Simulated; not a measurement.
# From HSE06 to G0W0: SnSe2/SnSe2 (1T multilayer)

Aim: the quasiparticle gap of SnSe2/SnSe2 (1T multilayer), starting from HSE06.

Main program and level: unnamed code; HSE06, then G0W0 on it, plane waves, PAW.

**1. The structure**

The cell holds 6 atoms: 2 Sn and 4 Se. Cell: a = 3.839 Å, b = 3.839 Å, c = 41.500 Å, α = 90.0°, β = 90.0°, γ = 120.0°. It derives from Se2Sn1. Regions: layer 1 (SnSe2), 3 atoms (1 Sn and 2 Se); layer 2 (SnSe2), 3 atoms (1 Sn and 2 Se). Vacuum lies along c.

The structure was relaxed with PBE-D3(BJ). The runs that relaxed it are not among those shown. The Coulomb interaction is cut off across the vacuum.

**2. HSE06 levels on the mesh and at the corners of the zone**

The screened hybrid is the usual rung above semilocal functionals: a quarter of exact exchange, cut off beyond a few ångström.

This step: DFT, HSE06, plane waves, PAW; PAW set soft_1.

Input file input.yaml:

```yaml
crystal:
  lattice:
    - [3.8393244952, 0.0, 0.0]
    - [-1.9196622476, 3.3249525462, 0.0]
    - [0.0, 0.0, 41.5]
  atoms:
    - { symbol: Sn, position: [0.0, 0.0, 0.4280748414] }
    - { symbol: Se, position: [0.3333333333, 0.6666666667, 0.4664791567] }
    - { symbol: Se, position: [0.6666666667, 0.3333333333, 0.3896829254] }
    - { symbol: Sn, position: [0.0, 0.0, 0.5719251586] }
    - { symbol: Se, position: [0.3333333333, 0.6666666667, 0.6103170746] }
    - { symbol: Se, position: [0.6666666667, 0.3333333333, 0.5335208433] }
  periodic: [true, true, false]
kpoints:
  mp_grid: { grid: [6, 6, 1] }
  band_path:
    path:
      - [0.0, 0.0, 0.0]
      - [0.5, 0.0, 0.0]
      - [0.3333333333, 0.3333333333, 0.0]
      - [0.15, 0.0, 0.0]
    npoints: 1
hamiltonian:
  xc: hse06
  pseudopotentials: { kind: paw, paw: { folder: soft_1 } }
scf:
  occupations: { method: fixed }
  n_extra_bands: 6
output:
  eigenvalues: true
  write_density: true
  write_potential: true
  elf: true
  volumetric_format: npy
```

On the command line:

```sh
$ dft run input.yaml --threads 3 --pin off --max-ram 92160MiB --backend cuda --events-out ev --progress --plain --runs-dir out --devices 1 --max-vram 13GiB
```

Numbers of over 12 decimals in the logs are rounded to 6 here.

Output:

```text
scf.n_extra_bands = 6 over 46 filled bands (N_el = 92.0): the run solves 52 bands
GPUs: using 1 of 1 available (devices: 1).
Engine: dft, x86_64-unknown-linux-gnu
Pseudopotentials: kind: paw
Pseudopotential: Sn, paw, valence charge 14, recommended cutoff 420 eV (normal), soft_1/Sn.paw
Pseudopotential: Se, paw, valence charge 16, recommended cutoff 420 eV (normal), soft_1/Se.paw
Functional definition: HSE06
  parameter a = 0.25
  parameter omega = 0.11/bohr
  exchange = pbe_x - a*pbe_x_sr(omega) + a*exact_x_sr(omega)
  correlation = pbe_c
davidson cushion auto → on  (no smearing: the cushion is to keep the highest requested band from converging to the state above it; pin scf.eigensolver.cushion to override)
device memory: the entry about to start is reckoned to put 4.6 GiB on a device that reports 25.9 GiB free (of which the cap on the GPU budget leaves the run 13.0 GiB)
GPU FFT provider: cuFFT
GPU libraries: cuBLAS 13.8.2, cuFFT 12.4.0, cuSOLVER 12.3.4
Crystal: 6 atoms, lattice volume = 529.771 Å³
Basis set: ecut = 420 eV, 10339 PW (Γ)
Bands: 52, of which v1, the nominal top of the filled ones, is band 46 counted from 1 (45 counted from 0)
Symmetry: 12 space group operations
Space group: P-3m1 (ITA 164), of the structure as read, at distance tolerance 8.1e-5 Å
k-points: 7 of 36
Non-local potential: Sn, projectors of the file, l = 0: 2, l = 1: 2, l = 2: 2, l = 3: 1
Non-local potential: Se, projectors of the file, l = 0: 2, l = 1: 2, l = 2: 3, l = 3: 1
PAW form: soft (Blöchl's): semilocal exchange-correlation on the pseudo side does not see the compensation charge
PAW frozen core: Sn, regenerated for the run's functional, and the local potential with it (the file was generated under x = pbe(κ = 0.804, μ = 0.219515), c = pbe(β = 0.066725))
PAW frozen core: Se, regenerated for the run's functional, and the local potential with it (the file was generated under x = pbe(κ = 0.804, μ = 0.219515), c = pbe(β = 0.066725))
PAW one-centre angular grid: Sn, 590 points (default); XC on 64 Gauss nodes
PAW one-centre angular grid: Se, 590 points (default); XC on 64 Gauss nodes
Initial density: superposition of atomic densities (neutral atoms: chi_scale 0, normalization atom)
Initial wavefunctions: pseudopotential atomic-orbital guess
GPU buffer pool allocated for 209952 grid points (all kernels)
GPU transforms: local potential and band sums: pruned to the plane-wave sphere, on 25×25×288
Functional: x = pbe(κ = 0.804, μ = 0.219515), c = pbe(β = 0.066725), warm-up for x = pbe(κ = 0.804, μ = 0.219515) + 0.25 (exact − pbe) at short range (hse, ω = 0.207870 Å⁻¹), c = pbe(β = 0.066725); HSE06 as pw.x's `hse` composes it (authors' and Libxc's form: `xc: wpbeh`)
iter 1 solved again at ethr=2.42e-3 eV; its pass at ethr=1.00e-1 eV (dr2=2.23e0 eV) is discarded
SCF iter   1: F=—  HF=-33927.386180 eV  |F-HF|=—  |Δ(HF+E_count)|=         —  Δρ=1.60e-2  dr2=2.01e0  ethr=2.42e-3  ⟨swp⟩=5.9  Hψ=2023  notcnv=0
preconditioner: auto → none  [insulator: Δε(μ)=0.970 eV  Ē_g=14.687 eV  n_scr=92 (ndim 8)  ℏωp=11.6 eV  f_vac=0.695]
SCF iter   2: F=—  HF=-33926.990725 eV  |F-HF|=—  |Δ(HF+E_count)|=   3.95e-1  Δρ=7.62e-3  dr2=5.49e-1  ethr=2.19e-3  ⟨swp⟩=4.0  Hψ=968  notcnv=0
SCF iter   3: F=—  HF=-33926.901669 eV  |F-HF|=—  |Δ(HF+E_count)|=   8.91e-2  Δρ=4.17e-3  dr2=1.36e-1  ethr=5.97e-4  ⟨swp⟩=4.0  Hψ=937  notcnv=0
SCF iter   4: F=—  HF=-33926.906625 eV  |F-HF|=—  |Δ(HF+E_count)|=   4.96e-3  Δρ=2.47e-3  dr2=1.94e-1  ethr=1.48e-4  ⟨swp⟩=4.0  Hψ=881  notcnv=0
SCF iter   5: F=—  HF=-33926.891184 eV  |F-HF|=—  |Δ(HF+E_count)|=   1.54e-2  Δρ=1.35e-3  dr2=4.15e-2  ethr=1.48e-4  ⟨swp⟩=4.3  Hψ=873  notcnv=0
SCF iter   6: F=—  HF=-33926.888818 eV  |F-HF|=—  |Δ(HF+E_count)|=   2.37e-3  Δρ=6.34e-4  dr2=8.66e-3  ethr=4.51e-5  ⟨swp⟩=2.1  Hψ=806  notcnv=0
iter 7 solved again at ethr=4.59e-7 eV; its pass at ethr=9.41e-6 eV (dr2=4.22e-4 eV) is discarded
SCF iter   7: F=—  HF=-33926.888453 eV  |F-HF|=—  |Δ(HF+E_count)|=   3.65e-4  Δρ=1.80e-4  dr2=4.01e-4  ethr=4.59e-7  ⟨swp⟩=4.1  Hψ=1790  notcnv=0
SCF iter   8: F=-33926.888432 eV  HF=-33926.888438 eV  |F-HF|=6.24e-6  |Δ(HF+E_count)|=   1.47e-5  Δρ=5.18e-5  dr2=1.06e-5  ethr=4.36e-7  ⟨swp⟩=3.1  Hψ=834  notcnv=0
SCF 1 stopped early in 8 iterations: F = -33926.888432 eV  dr2 = 1.06e-5
  greatest PAW one-centre occupation: 1.000 electrons in one spin orbital (limit 2), on the Se atom at site 5 (counted from 0), in its partial waves of l = 2
device memory: the entry about to start is reckoned to put 5.5 GiB (of the 5.6 GiB reckoned in all, the device holds 0.1 GiB already) on a device that reports 25.8 GiB free (of which the cap on the GPU budget leaves the run 12.9 GiB)
GPU FFT provider: cuFFT
GPU libraries: cuBLAS 13.8.2, cuFFT 12.4.0, cuSOLVER 12.3.4
Initial density: handed on by an earlier stage of this run
Initial wavefunctions: those handed on with the density
GPU buffer pool allocated for 209952 grid points (all kernels)
GPU transforms: local potential and band sums: pruned to the plane-wave sphere, on 25×25×288
Functional: x = pbe(κ = 0.804, μ = 0.219515) + 0.25 (exact − pbe) at short range (hse, ω = 0.207870 Å⁻¹), c = pbe(β = 0.066725); HSE06 as pw.x's `hse` composes it (authors' and Libxc's form: `xc: wpbeh`)
Exchange kernel: α = 0.2500, screened, ω = 0.2079 Å⁻¹, Wigner–Seitz truncation, v(0) = 1046.6590 eV·Å³, q-mesh 6×6×1, nearest image of the exchange supercell L = 23.04 Å, pair-density grid 15×15×180, without the augmentation charges, whose exchange is taken in its separable form by FFT convolution over the k-point mesh (sized by the pseudopotential files, 24×24×288 at the most), smooth part of the exact exchange by density-matrix convolution in up to 9.34 GiB of GPU memory as planned if the GPU has room (build and FFT work areas not counted)
Frozen-core exchange: fock
[...]
preconditioner: auto → none  [insulator: Δε(μ)=1.276 eV  Ē_g=10.089 eV  n_scr=92 (ndim 8)  ℏωp=9.1 eV  f_vac=0.698]
SCF iter   2: F=—  HF=-33941.081853 eV  |F-HF|=—  |Δ(HF+E_count)|=   2.63e-2  Δρ=8.62e-4  dr2=9.25e-3  ethr=1.15e-7  ⟨swp⟩=7.0  Hψ=1688  notcnv=0
SCF iter   3: F=—  HF=-33941.080628 eV  |F-HF|=—  |Δ(HF+E_count)|=   1.22e-3  Δρ=2.23e-4  dr2=2.86e-3  ethr=1.15e-7  ⟨swp⟩=5.0  Hψ=1401  notcnv=0
SCF iter   4: F=—  HF=-33941.105523 eV  |F-HF|=—  |Δ(HF+E_count)|=   2.49e-2  Δρ=3.88e-4  dr2=6.43e-4  ethr=1.15e-7  ⟨swp⟩=6.4  Hψ=1629  notcnv=0
SCF iter   5: F=—  HF=-33941.105281 eV  |F-HF|=—  |Δ(HF+E_count)|=   2.42e-4  Δρ=2.97e-5  dr2=7.13e-5  ethr=1.15e-7  ⟨swp⟩=4.0  Hψ=1187  notcnv=0
SCF iter   6: F=-33941.105733 eV  HF=-33941.105747 eV  |F-HF|=1.34e-5  |Δ(HF+E_count)|=   4.65e-4  Δρ=6.22e-5  dr2=2.25e-5  ethr=1.05e-8  ⟨swp⟩=5.4  Hψ=1425  notcnv=0
SCF 2 stopped early in 6 iterations: F = -33941.105733 eV  dr2 = 2.25e-5
hybrid outer 1: dexx = +2.872e-2 eV, tail = 3.57e-4 eV
GPU FFT provider: cuFFT
GPU libraries: cuBLAS 13.8.2, cuFFT 12.4.0, cuSOLVER 12.3.4
GPU buffer pool allocated for 209952 grid points (all kernels)
GPU transforms: local potential and band sums: pruned to the plane-wave sphere, on 25×25×288
Exchange kernel: α = 0.2500, screened, ω = 0.2079 Å⁻¹, Wigner–Seitz truncation, v(0) = 1046.6590 eV·Å³, q-mesh 6×6×1, nearest image of the exchange supercell L = 23.04 Å, pair-density grid 15×15×180, without the augmentation charges, whose exchange is taken in its separable form by FFT convolution over the k-point mesh (sized by the pseudopotential files, 24×24×288 at the most), smooth part of the exact exchange by density-matrix convolution in up to 9.34 GiB of GPU memory as planned if the GPU has room (build and FFT work areas not counted)
Frozen-core exchange: fock
SCF iter   1: F=—  HF=-33941.105760 eV  |F-HF|=—  |Δ(HF+E_count)|=         —  Δρ=2.93e-5  dr2=4.35e-6  ethr=1.94e-6  ⟨swp⟩=3.0  Hψ=817  notcnv=0
preconditioner: auto → none  [insulator: Δε(μ)=1.293 eV  Ē_g=10.089 eV  n_scr=92 (ndim 8)  ℏωp=9.1 eV  f_vac=0.698]
SCF iter   2: F=—  HF=-33941.105771 eV  |F-HF|=—  |Δ(HF+E_count)|=   1.07e-5  Δρ=2.41e-5  dr2=4.17e-6  ethr=3.85e-9  ⟨swp⟩=5.3  Hψ=1514  notcnv=0  defer=1
iter 3 solved again at ethr=2.03e-10 eV; its pass at ethr=3.85e-9 eV (dr2=1.87e-7 eV) is discarded
SCF iter   3: F=—  HF=-33941.105770 eV  |F-HF|=—  |Δ(HF+E_count)|=   1.18e-6  Δρ=8.99e-6  dr2=2.29e-7  ethr=2.03e-10  ⟨swp⟩=3.0  Hψ=1730  notcnv=0
SCF iter   4: F=-33941.105770 eV  HF=-33941.105770 eV  |F-HF|=8.93e-9  |Δ(HF+E_count)|=   1.63e-9  Δρ=8.63e-7  dr2=4.92e-8  ethr=2.03e-10  ⟨swp⟩=3.0  Hψ=909  notcnv=0
SCF 3 converged in 4 iterations: F = -33941.105770 eV  dr2 = 4.92e-8
hybrid outer 2: dexx = +4.524e-6 eV, tail = 2.42e-7 eV, Δε = 3.49e-3 eV (about 1.79e-4 eV left of the loop's levels)
device memory: the entry about to start is reckoned to put 1.7 GiB on a device that reports 43.5 GiB free (of which the cap on the GPU budget leaves the run 13.0 GiB)
NSCF: frozen V_eff on 4 k-points
WARN: The output density's exchange-correlation potential varies sharply where the density is thin. Do not read a vacuum level from v_tot or v_xc, or from such a field of the output density. On a cell that repeats whose density bears no net charge and no dipole along the vacuum's axis use v_es (v_loc + v_h of the components); under efield.dipole_correction with no amplitude use v_es + v_field, which holds any externa [...]
hybrid SCF converged: 2 outer / 10 inner (+8 warm-up), last move |dexx| = 4.52e-6 eV, tail = 2.42e-7 eV
Stability not checked: this state was not tested for a lower state beside it, because the functional holds exact exchange (a hybrid, or Hartree-Fock), whose exchange loop this test does not read (fock_operator; see scf.lower_state_search)
Free energy (F): -33941.105770 eV
Frozen-core exchange: fock
Harris-Foulkes:  -33941.105770 eV  (|F-HF|=8.93e-9)
Internal energy: -33941.105770 eV  (E = F + TS)
E sigma→0 (E₀):  -33941.105770 eV
Fermi energy:    -6.477547 eV
--- Per-component energies (eV) ---
  E_band       = -3257.713526
  E_kinetic    = 774.544080
  E_local      = -407337.043070  (includes V_loc(G=0)·N_el)
  E_nonlocal   = -1138.162325
  E_hartree    = 203307.678828
  E_xc         = -475.659909
  E_vxc        = -417.886410  (∫ρ·V_xc dr)
  E_exx        = -345.742004  (= α·E_x^exact, valence–valence)
  E_paw        = -17039.001227  (= ΣΔE_a)
  E_vpaw       = -1063.064846  (= ΣTr[D̂ρ^β])
  E_aug_tail   = -0.000920  (compensation charges beyond the density's cutoff)
  E_ewald      = 188316.046908
  E_core_change = -3.766133  (= ΣΔE_core)
  E_smearing   = -0.000000  (= −TS)
  E_closure    = -0.000000  (closes the sum)
  Σ components = -33941.105770   (vs F -33941.105770, Δ=0.00e0)
--- Band table (eV; the first three rows and the last of 7) ---
  k-point 0: bands = [... 42 lower, -6.7216, -6.7216, -6.5875, -6.5875, -4.5031, -3.5913, -2.6620, -2.5556, ... 2 higher]
  k-point 1: bands = [... 42 lower, -7.7446, -6.7805, -6.6983, -6.4775, -3.7502, -3.4139, -1.9222, -1.5327, ... 2 higher]
  k-point 2: bands = [... 42 lower, -7.6375, -7.0419, -6.9731, -6.6545, -4.7461, -4.3298, -1.6125, -1.3796, ... 2 higher]
  k-point 6: bands = [... 42 lower, -7.9448, -7.9448, -7.0712, -7.0712, -4.4572, -3.6191, -0.7908, -0.7908, ... 2 higher]
  the weakly bound empty levels are not read free of the cell's end (exact_exchange)
```

Run time: 47 s. Hardware: 1 × NVIDIA H100 80GB HBM3 (shared by 6 runs) with 3 threads of AMD EPYC 7R13 (Zen 3), shared host; peak memory 1.7 GiB.

Numbers from this step:

```yaml
gap: 1.290 eV
valence_top_at: k = (0.150, 0.000, 0.000)
conduction_bottom_at: M
least_direct_gap: 1.590 eV
cell_height: 41.5 Å
thickness_between_outer_atoms: 9.156 Å
ionisation_potential_top_face: 6.474 eV
electron_affinity_top_face: 5.184 eV
exact_exchange_fraction: 0.25
```

The gap is indirect, with the least direct gap 0.30 eV higher.

Electrostatic potential energy in the ca plane at fractional y = 0.000, with atoms of Sn within 0.2 Å of it. With pseudopotentials it is smooth inside the atoms' cores, unlike the true potential.

Ten even steps from '0' (-33 eV) to '9' (0 eV), each cell a mean:
```
99999999999999999999861396048999999987218812
99999999999999999999874000268999999998500015
99999999999999999999887545688899999988764467
99999999999999999998888888888889999888888888
99999999999999999987778888887789998877888888
99999999999999999988788888887789999877888888
99999999999999999998888777788899999888877778
99999999999999999999886211478999999998731137
99999999999999999999872042058999999997303303
99999999999999999999860599037999999987139921
```
Columns run along c (16.0 Å, from fractional 0.22 to 0.60 of the cell; values clipped at the 3rd and 97th percentile), rows up along a (3.8 Å). Atoms in or near the plane, at fractional coordinates: Sn at (0.43, 0.00), Sn at (0.57, 0.00).

ELF in the ca plane at fractional y = 0.000, with atoms of Sn within 0.2 Å of it. It is the smooth field of the valence electrons, not physical close to the nuclei.

Ten even steps from '0' (0.00) to '9' (0.73), each cell a mean:
```
00000000000000000000222100232100000012310013
00000000000000000012343222334310001234332233
00000000000000002356775333467652013577533335
00000000000000024789987423589984116899753357
00000000000000136899997312589995127999742248
00000000000000135899997422589995126999742248
00000000000000013578886433578873014788743347
00000000000000001234554333345431002355433334
00000000000000000001233101233100000123320023
00000000000000000000122000132100000012310013
```
Columns run along c (16.0 Å, from fractional 0.22 to 0.60 of the cell), rows up along a (3.8 Å). Atoms in or near the plane, at fractional coordinates: Sn at (0.43, 0.00), Sn at (0.57, 0.00).

(Part 1 of 2 ends here.)

[Paths, hosts, dates, memory and timing lines, banners, echoed tables and standing remarks are left out of the program output.]

[Logs are printed without paths, hosts, clocks, repeated set-up lines and the standing remarks that a program may print on its own settings, such as how far it seeks lower states.]

[Runs of the session that timed out or met a known fault of the program may be left out.]

[Cells called generated may have been cut or substituted from an entry of the Crystallography Open Database or the Materials Project.]

[Hosts, paths, dates, database ids (printed as entryN), source tags and the programs' standing remarks are cut or masked in the printed files.]
